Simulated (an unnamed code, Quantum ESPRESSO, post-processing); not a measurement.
# 1T-CdF2, 2 layers, AB stacking in a field-effect set-up, part 4 of 8

Aim: where the induced charge goes and how the bands change when 1T-CdF2, 2 layers, AB stacking is doped by a gate.

Quantum ESPRESSO 7.5; plane-wave DFT, PBE, GBRV ultrasoft pseudopotentials; geometry by the unnamed code with PAW datasets.

So far. Step 3 (SCF with pw.x: neutral sheet, no gate): The run needed 19 iterations to bring the estimated error under 1e-07 Ry. Step 6 (Bands along a path: neutral sheet, no gate): Along this path the valence top lies at M and the conduction bottom at Γ.

## 7. SCF with pw.x: charge 0.0128 e against a gate

gate = .true. adds a charged plate at zgate that balances tot_charge; a barrier (block_1 to block_2, block_height) keeps the electrons off it, and dipfield leaves the far side free of field. Negative tot_charge adds electrons. The total energies that the log prints beside a gate are not used here.

File g1.in:

```
&control
  prefix = 'g1'
  outdir = './out'
  pseudo_dir = './pseudo'
  calculation = 'scf'
  tprnfor = .true.
  tefield = .true.
  dipfield = .true.
  gate = .true.
/
&system
  ibrav = 0
  nat = 6
  ntyp = 2
  ecutwfc = 40
  ecutrho = 200
  occupations = 'smearing'
  smearing = 'fd'
  degauss = 0.004
  edir = 3
  emaxpos = 0.181542
  eopreg = 0.01
  eamp = 0.0
  zgate = 0.193542
  block = .true.
  block_1 = 0.126804
  block_2 = 0.260281
  block_height = 2.0
  tot_charge = 0.0128
  nbnd = 32
/
&electrons
  conv_thr = 1e-07
  mixing_beta = 0.4
  electron_maxstep = 120
  mixing_mode = 'local-TF'
  startingpot = 'file'
/
ATOMIC_SPECIES
  F   18.9984  f_pbe_v1.4.uspp.F.UPF
  Cd  112.4140  cd_pbe_v1.uspp.F.UPF
CELL_PARAMETERS angstrom
  3.63092335103487 0.00000000000000 -0.00000000000000
  -1.81546167551744 3.14447186119032 -0.00000000000000
  -0.00000000000000 -0.00000000000000 29.96761579060000
ATOMIC_POSITIONS crystal
  F   0.666666666667 0.333333333333 0.410132113970
  Cd  -0.000000000000 0.000000000000 0.441622511800
  F   0.333333333333 0.666666666667 0.471863489303
  F   0.000000000000 -0.000000000000 0.528136519489
  Cd  0.333333333333 0.666666666667 0.558377479098
  F   0.666666666667 0.333333333333 0.589867886341
K_POINTS automatic
  12 12 1 0 0 0
```

Launch:

```bash
> cp -r out/g0.save out/g1.save
> OMP_NUM_THREADS=1 mpirun -n 4 pw.x -nk 4 -in g1.in > g1.out
```

Log:

```text
[banner, memory and clock lines left out]
Program PWSCF v.7.5 starts
[citation notice left out]

[...]
Message from routine setup:
[...]
bravais-lattice index     =            0
     lattice parameter (alat)  =       6.8615  a.u.
     unit-cell volume          =    2308.9450 (a.u.)^3
     number of atoms/cell      =            6
     number of atomic types    =            2
     number of electrons       =        51.99
     number of Kohn-Sham states=           32
     kinetic-energy cutoff     =      40.0000  Ry
     charge density cutoff     =     200.0000  Ry
     scf convergence threshold =      1.0E-07
     mixing beta               =       0.4000
     number of iterations used =            8  local-TF  mixing
     Exchange-correlation= SLA  PW   PBE  PBE
                           (   1   4   3   4   0   0   0)

[...]
PseudoPot. # 1 for F  read from file:
     ./pseudo/f_pbe_v1.4.uspp.F.UPF
     Pseudo is Ultrasoft, Zval =  7.0
     Generated by new atomic code, or converted to UPF format
     Using radial grid of  799 points,  4 beta functions with:
                l(1) =   0
                l(2) =   0
                l(3) =   1
                l(4) =   1
     Q(r) pseudized with  8 coefficients,  rinner =    0.950   0.950   0.950

     PseudoPot. # 2 for Cd read from file:
     ./pseudo/cd_pbe_v1.uspp.F.UPF
     Pseudo is Ultrasoft + core correction, Zval = 12.0
     Generated by new atomic code, or converted to UPF format
     Using radial grid of  889 points,  6 beta functions with:
                l(1) =   0
                l(2) =   0
                l(3) =   1
                l(4) =   1
                l(5) =   2
                l(6) =   2
     Q(r) pseudized with  6 coefficients,  rinner =    1.000   1.000   1.000
                                                       1.000   1.000

     atomic species   valence    mass     pseudopotential
     F                 7.00    18.99840     F ( 1.00)
     Cd               12.00   112.41400     Cd( 1.00)

      6 Sym. Ops. (no inversion) found ( 6 have fractional translation)

                                    s                        frac. trans.

      isym =  1     identity

 cryst.   s( 1) = (     1          0          0      )
                  (     0          1          0      )
                  (     0          0          1      )

 cart.    s( 1) = (  1.0000000  0.0000000  0.0000000 )
                  (  0.0000000  1.0000000  0.0000000 )
                  (  0.0000000  0.0000000  1.0000000 )

      isym =  2     120 deg rotation - cryst. axis [0,0,1]

 cryst.   s( 2) = (     0          1          0      )
                  (    -1         -1          0      )
                  (     0          0          1      )

 cart.    s( 2) = ( -0.5000000 -0.8660254  0.0000000 )
                  (  0.8660254 -0.5000000  0.0000000 )
                  (  0.0000000  0.0000000  1.0000000 )

      isym =  3     120 deg rotation - cryst. axis [0,0,-1]

 cryst.   s( 3) = (    -1         -1          0      )
                  (     1          0          0      )
                  (     0          0          1      )

 cart.    s( 3) = ( -0.5000000  0.8660254  0.0000000 )
                  ( -0.8660254 -0.5000000  0.0000000 )
                  (  0.0000000  0.0000000  1.0000000 )

      isym =  4     inv. 180 deg rotation - cart. axis [1,0,0]

 cryst.   s( 4) = (    -1          0          0      )
                  (     1          1          0      )
                  (     0          0          1      )

 cart.    s( 4) = ( -1.0000000 -0.0000000  0.0000000 )
                  (  0.0000000  1.0000000  0.0000000 )
                  (  0.0000000  0.0000000  1.0000000 )

      isym =  5     inv. 180 deg rotation - cryst. axis [0,1,0]

 cryst.   s( 5) = (     1          1          0      )
                  (     0         -1          0      )
                  (     0          0          1      )

 cart.    s( 5) = (  0.5000000  0.8660254  0.0000000 )
                  (  0.8660254 -0.5000000  0.0000000 )
                  (  0.0000000  0.0000000  1.0000000 )

      isym =  6     inv. 180 deg rotation - cryst. axis [1,1,0]

 cryst.   s( 6) = (     0         -1          0      )
                  (    -1          0          0      )
                  (     0          0          1      )

 cart.    s( 6) = (  0.5000000 -0.8660254  0.0000000 )
                  ( -0.8660254 -0.5000000  0.0000000 )
                  (  0.0000000  0.0000000  1.0000000 )

[...]
number of k points=    19  Fermi-Dirac smearing, width (Ry)=  0.0040
[...]
Dense  grid:   110403 G-vectors     FFT dimensions: (  36,  36, 256)

     Smooth grid:    78871 G-vectors     FFT dimensions: (  27,  27, 240)

     Adding charged plate to compensate the charge of the system - add_gatefield
     see PRB 89, 245406 (2014), works only for 2D systems perpendicular to z
                                i.e. 3rd lattice vector is (0,0,c)

        prefactor of the potential in [Ha a.u.]:     0.001973
               position of the gate within cell:     0.19354
         ion-gate + gate-gate contribution to the total energy:     2.423662
                         gate-gate contribution:     0.000238

        Adding potential to prevent charge spilling into region of the gate
[...]
total energy              =    -422.27238869 Ry
     estimated scf accuracy    <       0.00000015 Ry

     iteration # 14     ecut=    40.00 Ry     beta= 0.40
[...]
[...]
------------------
[...]
negative rho (up, down):  4.253E-02 0.000E+00

[...]
Dipole                0.1593 Ry au,          0.4049 Debye
[...]
total energy              =    -422.27238867 Ry
     estimated scf accuracy    <       0.00000010 Ry

     iteration # 15     ecut=    40.00 Ry     beta= 0.40
[...]
[...]
------------------
[...]
negative rho (up, down):  4.259E-02 0.000E+00

[...]
Dipole                0.1609 Ry au,          0.4089 Debye
[...]
End of self-consistent calculation

          k = 0.0000 0.0000 0.0000 (  9751 PWs)   bands (ev):

   -26.3128 -25.9136 -25.4763 -25.3459 -11.2407 -11.2407 -11.1080 -11.1080
   -10.9815 -10.4110 -10.2068 -10.2068 -10.1284 -10.1284  -7.8128  -7.2181
    -7.1771  -7.1771  -6.8271  -6.8271  -6.8179  -6.3022  -5.8677  -5.8677
    -5.7643  -5.7643  -2.2681  -0.9923   1.8975   2.4545   2.7525   3.1609

     occupation numbers
     1.0000   1.0000   1.0000   1.0000   1.0000   1.0000   1.0000   1.0000
     1.0000   1.0000   1.0000   1.0000   1.0000   1.0000   1.0000   1.0000
     1.0000   1.0000   1.0000   1.0000   1.0000   1.0000   0.9990   0.9990
     0.9936   0.9936   0.0000   0.0000   0.0000   0.0000   0.0000   0.0000

          k = 0.0000 0.0962 0.0000 (  9762 PWs)   bands (ev):

   -26.2974 -25.9058 -25.4799 -25.3528 -11.2116 -11.1922 -11.0879 -11.0745
   -10.9357 -10.3955 -10.2314 -10.2178 -10.1464 -10.1348  -7.9774  -7.2163
    -7.2124  -7.1104  -7.0818  -6.8521  -6.6699  -6.2933  -5.9422  -5.8809
    -5.8326  -5.7725  -2.0519  -0.8476   2.0163   2.5613   2.8533   3.2612

     occupation numbers
     1.0000   1.0000   1.0000   1.0000   1.0000   1.0000   1.0000   1.0000
     1.0000   1.0000   1.0000   1.0000   1.0000   1.0000   1.0000   1.0000
     1.0000   1.0000   1.0000   1.0000   1.0000   1.0000   0.9998   0.9992
     0.9982   0.9945   0.0000   0.0000   0.0000   0.0000   0.0000   0.0000

[...]
the Fermi energy is    -5.4898 ev

!    total energy              =    -422.27238853 Ry
     estimated scf accuracy    <       0.00000008 Ry
     smearing contrib. (-TS)   =      -0.00031643 Ry
     internal energy E=F+TS    =    -422.27207209 Ry

     The total energy is F=E-TS. E is the sum of the following terms:
     one-electron contribution =   -4887.73317418 Ry
     hartree contribution      =    2467.73524370 Ry
     xc contribution           =    -116.38682898 Ry
     ewald contribution        =    2111.68888451 Ry
     electric field correction =       0.00014084 Ry
     gate field correction     =       2.42366201 Ry

     convergence has been achieved in  15 iterations

     negative rho (up, down):  4.259E-02 0.000E+00

     Forces acting on atoms (cartesian axes, Ry/au):

     atom    1 type  1   force =     0.00000000    0.00000000    0.00064997
     atom    2 type  2   force =     0.00000000    0.00000000   -0.00726521
     atom    3 type  1   force =     0.00000000    0.00000000    0.00181797
     atom    4 type  1   force =     0.00000000    0.00000000   -0.00000566
     atom    5 type  2   force =     0.00000000    0.00000000    0.00282738
     atom    6 type  1   force =     0.00000000    0.00000000    0.00197555
     The non-local contrib.  to forces
     atom    1 type  1   force =     0.00000000    0.00000000    0.59083695
     atom    2 type  2   force =     0.00000000    0.00000000   -0.01301434
     atom    3 type  1   force =    -0.00000000   -0.00000000   -0.33452220
     atom    4 type  1   force =     0.00000000    0.00000000    0.35046061
     atom    5 type  2   force =     0.00000000    0.00000000    0.01837034
     atom    6 type  1   force =     0.00000000    0.00000000   -0.56517665
     The ionic contribution  to forces
     atom    1 type  1   force =    -0.00000000    0.00000000  -67.72576878
     atom    2 type  2   force =    -0.00000000    0.00000000  -73.99652130
     atom    3 type  1   force =     0.00000000   -0.00000000  -17.92005107
     atom    4 type  1   force =    -0.00000000    0.00000000   17.92005519
     atom    5 type  2   force =     0.00000000   -0.00000000   73.99651461
     atom    6 type  1   force =    -0.00000000    0.00000000   67.72577135
     The local contribution  to forces
     atom    1 type  1   force =    -0.00000000    0.00000000   67.16361182
     atom    2 type  2   force =     0.00000000   -0.00000000   74.04549378
     atom    3 type  1   force =     0.00000000   -0.00000000   18.28103016
     atom    4 type  1   force =     0.00000000    0.00000000  -18.24930946
     atom    5 type  2   force =     0.00000000   -0.00000000  -73.97802164
     atom    6 type  1   force =    -0.00000000    0.00000000  -67.14140239
     The core correction contribution to forces
     atom    1 type  1   force =     0.00000000    0.00000000    0.00000000
     atom    2 type  2   force =     0.00000000    0.00000000    0.00170885
     atom    3 type  1   force =     0.00000000    0.00000000    0.00000000
     atom    4 type  1   force =     0.00000000    0.00000000    0.00000000
     atom    5 type  2   force =     0.00000000   -0.00000000   -0.00118546
     atom    6 type  1   force =     0.00000000    0.00000000    0.00000000
     The Hubbard contrib.    to forces
     atom    1 type  1   force =     0.00000000    0.00000000    0.00000000
     atom    2 type  2   force =     0.00000000    0.00000000    0.00000000
     atom    3 type  1   force =     0.00000000    0.00000000    0.00000000
     atom    4 type  1   force =     0.00000000    0.00000000    0.00000000
     atom    5 type  2   force =     0.00000000    0.00000000    0.00000000
     atom    6 type  1   force =     0.00000000    0.00000000    0.00000000
     The SCF correction term to forces
     atom    1 type  1   force =    -0.00000000    0.00000000   -0.00004960
     atom    2 type  2   force =     0.00000000    0.00000000    0.00000250
     atom    3 type  1   force =     0.00000000   -0.00000000   -0.00006801
     atom    4 type  1   force =    -0.00000000    0.00000000    0.00025088
     atom    5 type  2   force =     0.00000000    0.00000000    0.00102961
     atom    6 type  1   force =    -0.00000000    0.00000000    0.00083661

     Gate contribution to forces:
     atom    1 type  1   force =    -0.00000000   -0.00000000   -0.01565310
     atom    2 type  2   force =    -0.00000000   -0.00000000   -0.02385230
     atom    3 type  1   force =    -0.00000000   -0.00000000   -0.01224359
     atom    4 type  1   force =    -0.00000000   -0.00000000   -0.00913556
     atom    5 type  2   force =    -0.00000000   -0.00000000   -0.01279768
     atom    6 type  1   force =    -0.00000000   -0.00000000   -0.00572606

     Total force =     0.008271     Total SCF correction =     0.001353
     SCF correction compared to forces is large: reduce conv_thr to get better values

[...]
```

Numbers from this step:

```
Fermi energy : -5.490 eV
```

The run needed 15 iterations to bring the estimated error under 1e-07 Ry.

## 8. Density by pp.x

File g1.rho.in:

```
&inputpp
  prefix = 'g1'
  outdir = './out'
  filplot = 'g1.rho.dat'
  plot_num = 0
/
```

Launch:

```bash
> OMP_NUM_THREADS=1 mpirun -n 4 pp.x -in g1.rho.in > g1.rho.out
```

Read from the output:

```
electrons by integration : 51.99 e
```

The density integrates to 51.987 electrons, as the 51.99 of the input ask.

## 9. Potential by pp.x

The potential should show the barrier, the kink at the plate, the step of the dipole correction and a flat far side.

File g1.pot.in:

```
&inputpp
  prefix = 'g1'
  outdir = './out'
  filplot = 'g1.pot.dat'
  plot_num = 11
/
```

Launch:

```bash
> OMP_NUM_THREADS=1 mpirun -n 4 pp.x -in g1.pot.in > g1.pot.out
```

Log:

```text
[banner, memory and clock lines left out]
Program POST-PROC v.7.5 starts
[citation notice left out]

[...]
./out/g1.save/

[...]
negative rho (up, down):  4.259E-02 0.000E+00

     Adding external electric field

     Computed dipole along edir(3) :
        Dipole                0.1609 Ry au,          0.4089 Debye
        Dipole field          0.0009 Ry au,

        Potential amp.       -0.0982 Ry
        Total length         56.0643 bohr

     Calling punch_plot, plot_num =  11

     Adding external electric field

     Computed dipole along edir(3) :
        Dipole                0.1609 Ry au,          0.4089 Debye
        Dipole field          0.0009 Ry au,

        Potential amp.       -0.0982 Ry
        Total length         56.0643 bohr

     Writing data to file  g1.pot.dat
     Message from routine chdens:
     namelist plot not found or invalid, exiting
```

Electrostatic potential energy of an electron, with the sawtooth; zero at the Fermi level. Potential energy, planar mean against z:

```csv
z (Å),"potential energy, planar mean (eV)"
0,8.38
1,8.38
2,8.38
3,8.38
4,26.5
5,35.6
6,36.9
7,36.7
8,9.29
9,9.08
10,8.88
11,8.55
12,2.43
13,-4.17
14,-3.56
15,6.80
16,-3.74
17,-4.13
18,2.83
19,8.26
20,8.38
21,8.38
22,8.38
23,8.38
24,8.38
25,8.38
26,8.38
27,8.38
28,8.38
29,8.38
```

## 10. Induced charge

The planar mean oscillates, so the rows of the table below give means over windows of 1 Å about each position, cut where the curve ends. Its maxima inside the range that stand out by 2 % of the span (Å: e/Å³): 12.1: -3.8e-4, 13.1: -1.8e-5, 13.9: 1.3e-4, 14.7: 2.5e-5, 15.6: -3.6e-5, 16.5: 2.5e-6, 17.3: 1.0e-5. Its minima: 11.7: -6.2e-4, 12.4: -6.6e-4, 13.5: -1.2e-4, 14.3: -1.1e-4, 15.3: -5.6e-5, 15.9: -1.8e-4, 17.0: -1.8e-5, 17.7: -7.9e-5.

Planar mean against z; means over each step:

```csv
z (Å),planar mean (e/Å³)
7,-1.7e-8
8,-1.5e-7
9,-1.9e-6
10,-2.7e-5
11,-2.6e-4
12,-5.4e-4
13,-1.4e-4
14,-5.7e-6
15,-1.6e-5
16,-8.7e-5
17,-4.9e-6
18,-3.4e-5
19,-2.8e-6
20,-1.2e-7
21,-7.2e-9
```

The running integral, electrons below z by z:

z (Å), running integral, electrons below z (e/Å²) and a bar from the least value:
```
        8    0.00000 ##############################
        9    0.00000 ##############################
       10   -0.00001 ##############################
       11   -0.00011 ###########################
       12   -0.00059 ##############
       13   -0.00095 #####
       14   -0.00095 #####
       15   -0.00097 ####
       16   -0.00106 ##
       17   -0.00108 #
       18   -0.00111 
       19   -0.00112 
       20   -0.00112 
       21   -0.00112 
       22   -0.00112 
       23   -0.00112 
       24   -0.00112 
       25   -0.00112 
       26   -0.00112 
       27   -0.00112 
       28   -0.00112 
       29   -0.00112
```

(Continued in part 5 of 8.)

[Logs are printed without paths, hosts, clocks, repeated set-up lines and the standing remarks that a program may print on its own settings, such as how far it seeks lower states.]

[Hosts, paths, dates, database ids (printed as entryN), source tags and the programs' standing remarks are cut or masked in the printed files.]

[Maps of the electrostatic potential energy from the unnamed code leave out the sawtooth potential of an applied field or a dipole correction, so their vacuum need not be flat; planar profiles and work functions include it.]
